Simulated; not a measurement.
# Residual resistivity of an alloy: Au(111) with 4 layers of random Au-Ti, 2x2, part 2 of 2

Aim: the residual resistivity of a random alloy, from Au(111) with 4 layers of random Au-Ti, 2x2 and longer regions.

unnamed code; plane-wave DFT, PBE, PAW files; ballistic transport by layer matching (Landauer), zero bias; PAW set soft_1.

So far. Step 3 (With 8 alloy layers): Over the solved energies the transmission per spin lies between 0.763 and 0.807, out of 3.21 channels of the lead on average (up to 3.21).

**4. With 12 alloy layers**

In 12 layers a share of 0.75 of the sites is given to Ti at random. A fresh draw is used; the growth of the resistance with length is what counts.

System of this step: Au(111) with 12 layers of random Au-Ti, 2x2. The cell holds 72 atoms: 36 Au and 36 Ti. Cell: a = 5.768 Å, b = 5.768 Å, c = 42.382 Å, α = 90.0°, β = 90.0°, γ = 120.0°. It derives from Au. Regions: lead, 24 atoms (24 Au); scattering region, 48 atoms (36 Ti and 12 Au). The structure is stacked along c, and the current runs across the ab planes.

Input file input.yaml:

```yaml
crystal:
  lattice:
    - [5.7675164607, 0.0, 0.0]
    - [-2.8837582304, 4.9948157718, 0.0]
    - [0.0, 0.0, 42.3824172358]
  atoms:
    - { symbol: Au, position: [0.0, 0.0, 0.0277777778] }
    - { symbol: Au, position: [0.0, 0.5, 0.0277777778] }
    - { symbol: Au, position: [0.5, 0.0, 0.0277777778] }
    - { symbol: Au, position: [0.5, 0.5, 0.0277777778] }
    - { symbol: Au, position: [0.1666666667, 0.3333333333, 0.0833333333] }
    - { symbol: Au, position: [0.1666666667, 0.8333333333, 0.0833333333] }
    - { symbol: Au, position: [0.6666666667, 0.3333333333, 0.0833333333] }
    - { symbol: Au, position: [0.6666666667, 0.8333333333, 0.0833333333] }
    - { symbol: Au, position: [0.3333333333, 0.1666666667, 0.1388888889] }
    - { symbol: Au, position: [0.3333333333, 0.6666666667, 0.1388888889] }
    - { symbol: Au, position: [0.8333333333, 0.1666666667, 0.1388888889] }
    - { symbol: Au, position: [0.8333333333, 0.6666666667, 0.1388888889] }
    - { symbol: Ti, position: [0.0, 0.0, 0.1944444444] }
    - { symbol: Ti, position: [0.0, 0.5, 0.1944444444] }
    - { symbol: Ti, position: [0.5, 0.0, 0.1944444444] }
    - { symbol: Ti, position: [0.5, 0.5, 0.1944444444] }
    - { symbol: Ti, position: [0.1666666667, 0.3333333333, 0.25] }
    - { symbol: Ti, position: [0.1666666667, 0.8333333333, 0.25] }
    - { symbol: Au, position: [0.6666666667, 0.3333333333, 0.25] }
    - { symbol: Ti, position: [0.6666666667, 0.8333333333, 0.25] }
    - { symbol: Ti, position: [0.3333333333, 0.1666666667, 0.3055555556] }
    - { symbol: Ti, position: [0.3333333333, 0.6666666667, 0.3055555556] }
    - { symbol: Ti, position: [0.8333333333, 0.1666666667, 0.3055555556] }
    - { symbol: Ti, position: [0.8333333333, 0.6666666667, 0.3055555556] }
    - { symbol: Ti, position: [0.0, 0.0, 0.3611111111] }
    - { symbol: Au, position: [0.0, 0.5, 0.3611111111] }
    - { symbol: Ti, position: [0.5, 0.0, 0.3611111111] }
    - { symbol: Ti, position: [0.5, 0.5, 0.3611111111] }
    - { symbol: Ti, position: [0.1666666667, 0.3333333333, 0.4166666667] }
    - { symbol: Ti, position: [0.1666666667, 0.8333333333, 0.4166666667] }
    - { symbol: Ti, position: [0.6666666667, 0.3333333333, 0.4166666667] }
    - { symbol: Ti, position: [0.6666666667, 0.8333333333, 0.4166666667] }
    - { symbol: Ti, position: [0.3333333333, 0.1666666667, 0.4722222222] }
    - { symbol: Ti, position: [0.3333333333, 0.6666666667, 0.4722222222] }
    - { symbol: Ti, position: [0.8333333333, 0.1666666667, 0.4722222222] }
    - { symbol: Au, position: [0.8333333333, 0.6666666667, 0.4722222222] }
    - { symbol: Au, position: [0.0, 0.0, 0.5277777778] }
    - { symbol: Ti, position: [0.0, 0.5, 0.5277777778] }
    - { symbol: Au, position: [0.5, 0.0, 0.5277777778] }
    - { symbol: Au, position: [0.5, 0.5, 0.5277777778] }
    - { symbol: Ti, position: [0.1666666667, 0.3333333333, 0.5833333333] }
    - { symbol: Ti, position: [0.1666666667, 0.8333333333, 0.5833333333] }
    - { symbol: Ti, position: [0.6666666667, 0.3333333333, 0.5833333333] }
    - { symbol: Ti, position: [0.6666666667, 0.8333333333, 0.5833333333] }
    - { symbol: Ti, position: [0.3333333333, 0.1666666667, 0.6388888889] }
    - { symbol: Ti, position: [0.3333333333, 0.6666666667, 0.6388888889] }
    - { symbol: Ti, position: [0.8333333333, 0.1666666667, 0.6388888889] }
    - { symbol: Ti, position: [0.8333333333, 0.6666666667, 0.6388888889] }
    - { symbol: Au, position: [0.0, 0.0, 0.6944444444] }
    - { symbol: Au, position: [0.0, 0.5, 0.6944444444] }
    - { symbol: Ti, position: [0.5, 0.0, 0.6944444444] }
    - { symbol: Au, position: [0.5, 0.5, 0.6944444444] }
    - { symbol: Ti, position: [0.1666666667, 0.3333333333, 0.75] }
    - { symbol: Au, position: [0.1666666667, 0.8333333333, 0.75] }
    - { symbol: Ti, position: [0.6666666667, 0.3333333333, 0.75] }
    - { symbol: Ti, position: [0.6666666667, 0.8333333333, 0.75] }
    - { symbol: Au, position: [0.3333333333, 0.1666666667, 0.8055555556] }
    - { symbol: Ti, position: [0.3333333333, 0.6666666667, 0.8055555556] }
    - { symbol: Au, position: [0.8333333333, 0.1666666667, 0.8055555556] }
    - { symbol: Ti, position: [0.8333333333, 0.6666666667, 0.8055555556] }
    - { symbol: Au, position: [0.0, 0.0, 0.8611111111] }
    - { symbol: Au, position: [0.0, 0.5, 0.8611111111] }
    - { symbol: Au, position: [0.5, 0.0, 0.8611111111] }
    - { symbol: Au, position: [0.5, 0.5, 0.8611111111] }
    - { symbol: Au, position: [0.1666666667, 0.3333333333, 0.9166666667] }
    - { symbol: Au, position: [0.1666666667, 0.8333333333, 0.9166666667] }
    - { symbol: Au, position: [0.6666666667, 0.3333333333, 0.9166666667] }
    - { symbol: Au, position: [0.6666666667, 0.8333333333, 0.9166666667] }
    - { symbol: Au, position: [0.3333333333, 0.1666666667, 0.9722222222] }
    - { symbol: Au, position: [0.3333333333, 0.6666666667, 0.9722222222] }
    - { symbol: Au, position: [0.8333333333, 0.1666666667, 0.9722222222] }
    - { symbol: Au, position: [0.8333333333, 0.6666666667, 0.9722222222] }
kpoints:
  mp_grid: { grid: [5, 5, 1] }
hamiltonian:
  xc: pbe
  pseudopotentials: { kind: paw, paw: { folder: soft_1 } }
scf:
  occupations: { method: fermi_dirac, width: 0.1 }
output:
  transmission:
    leads: [[0, 4]]
    kmesh: [10, 10]
    e_range: [-0.05, 0.05]
    de: 0.05
  write_potential: true
  write_density: true
  volumetric_format: npy
```

Launch:

```console
$ dft run input.yaml --threads 4 --pin off --max-ram 15360MiB --backend cpu --events-out ev --progress --plain --runs-dir out
```

Numbers of over 12 decimals in the logs are rounded to 6 here.

Log:

```text
[...]
Crystal: 72 atoms, lattice volume = 1220.939 Å³
Basis set: ecut = 420 eV, 23937 PW (Γ)
Bands: 670, of which v1, the nominal top of the filled ones, is band 558 counted from 1 (557 counted from 0)
Symmetry: 1 space group operations
[...]
k-points: 13 of 25 (time reversal used)
[...]
SCF iter   1: F=—  HF=-564418.593313 eV  |F-HF|=—  |Δ(HF+E_count)|=         —  Δρ=7.48e-1  dr2=2.38e5  ethr=3.10e-3  ⟨swp⟩=4.8  Hψ=25666  notcnv=0
[...]
SCF iter  16: F=-563440.172080 eV  HF=-563440.172081 eV  |F-HF|=1.08e-8  |Δ(HF+E_count)|=   1.75e-9  Δρ=3.08e-7  dr2=1.10e-8  ethr=8.96e-12  ⟨swp⟩=9.3  Hψ=29823  notcnv=0
SCF 1 converged in 16 iterations: F = -563440.172080 eV  dr2 = 1.10e-8
[...]
transmission: 278 of 2756 steps passed
transmission: 552 of 2756 steps passed
[...]
transmission: 2756 of 2756 steps passed
SCF converged after 16 iterations
Free energy (F): -563440.172080 eV
[...]
Internal energy: -563437.472909 eV  (E = F + TS)
E sigma→0 (E₀):  -563438.822495 eV
Entropy (-TS):   -2.699172 eV (-37.488 meV/atom)
Fermi energy:    17.260123 eV
[...]
--- Band table (eV; the first three rows and the last of 13) ---
  k-point 0: bands = [... 554 lower, 17.3782, 17.3891, 17.4096, 17.4284, 17.5089, 17.5156, 17.5363, 17.5412, ... 108 higher]
  k-point 1: bands = [... 554 lower, 17.2449, 17.2760, 17.2954, 17.3083, 17.3379, 17.3524, 17.3830, 17.3985, ... 108 higher]
  k-point 2: bands = [... 554 lower, 17.0967, 17.1236, 17.1362, 17.1674, 17.1877, 17.2188, 17.2384, 17.2724, ... 108 higher]
  k-point 12: bands = [... 554 lower, 17.2330, 17.2525, 17.3011, 17.3271, 17.3405, 17.3560, 17.3743, 17.3917, ... 108 higher]
--- Transmission ---
  basis      : 253 plane waves across, 53 finite elements along
  points     : 52, standing for a mesh of 10 x 10
[...]
channels       : 3.210000e0 a spin
[...]
junction   : crystal 0 to crystal 0, 0.70 to 40.73 Å
    transmission   : 5.002121e-1 a spin
[...]
```

Wall time 25 min (4 threads of Intel Xeon Platinum 8488C (Sapphire Rapids), shared host); peak memory 8.4 GiB; 1.5 h of CPU time.

Numbers from this step:

```
free energy                                   : -563440.1721 eV
energy at zero smearing                       : -563438.8225 eV
Fermi energy                                  : 17.26 eV
transmission per spin nearest the Fermi level : 0.5002
step of the lead's potential                  : 8.9 meV
```

Per spin. Transmission, zone mean against energy, zero at the Fermi level:

| energy (eV) | transmission, zone mean |
| --- | --- |
| -0.0500 | 0.511 |
| 0.0000 | 0.500 |
| 0.0500 | 0.557 |

Over the solved energies the transmission per spin lies between 0.500 and 0.557, out of 3.21 channels of the lead on average (up to 3.21).

**5. Resistance against length**

This step: plane-wave DFT, PBE, PAW files; ballistic transport by layer matching (Landauer), zero bias; residual resistivity from the slope of the area resistance, atoms on the host's lattice; PAW set soft_1.

Numbers from this step:

```yaml
resistivity: 150.0 µΩ cm
intercept: 1.402 fΩ m²
scatter_about_the_fit: 0.4431 fΩ m²
```

Resistance, by row:

| run | length (Å) | T | channels N | RA (fΩ m²) |
| --- | --- | --- | --- | --- |
| n4 | 9.418 | 0.8676 | 3.21 | 3.127 |
| n8 | 18.84 | 0.7814 | 3.21 | 3.6 |
| n12 | 28.25 | 0.5229 | 3.21 | 5.952 |

Table of area resistance by length of the alloy:

| length of the alloy (Å) | area resistance (fΩ m²) |
| --- | --- |
| 9.42 | 3.13 |
| 18.84 | 3.60 |
| 28.25 | 5.95 |

The area resistance goes from 3.1 to 6.0 fΩ m² between 9.4 and 28.3 Å, a slope of 150 µΩ cm.

By hand from the end points: (5.952 − 3.127) fΩ m² / (28.25 − 9.42) Å = 150 µΩ cm, since 1 fΩ m² per Å is 1000 µΩ cm.

**6. What came out**

| Quantity | Value |
| --- | --- |
| resistivity from the slope | 150 µΩ cm |
| area resistance over 9.42 Å | 3.13 fΩ m² |
| area resistance over 18.8 Å | 3.60 fΩ m² |
| area resistance over 28.3 Å | 5.95 fΩ m² |

What this shows: The slope gives 150 µΩ cm. The points scatter by 0.44 fΩ m² about the line, with one random draw a length in a 2x2 cell, so the slope is a rough value. Read with a model of isotropic scattering on a spherical Fermi surface and the lead's 0.86×10¹⁵ S/m², this slope means a mean free path near 5.8 Å (a rough figure, since the alloy's own channel count differs); over these lengths the model's slope is within 3 % of its bulk resistivity, though a free path of a few ångströms strains the picture. The atoms sit on the host's lattice, so scattering by size misfit is left out. With 75 % of Ti, whose own structure is another, this is a hypothetical phase. Spin-orbit coupling is left out, which matters for Au.

[Logs are printed without paths, hosts, clocks, repeated set-up lines and the standing remarks that a program may print on its own settings, such as how far it seeks lower states.]

[Hosts, paths, dates, database ids (printed as entryN), source tags and the programs' standing remarks are cut or masked in the printed files.]
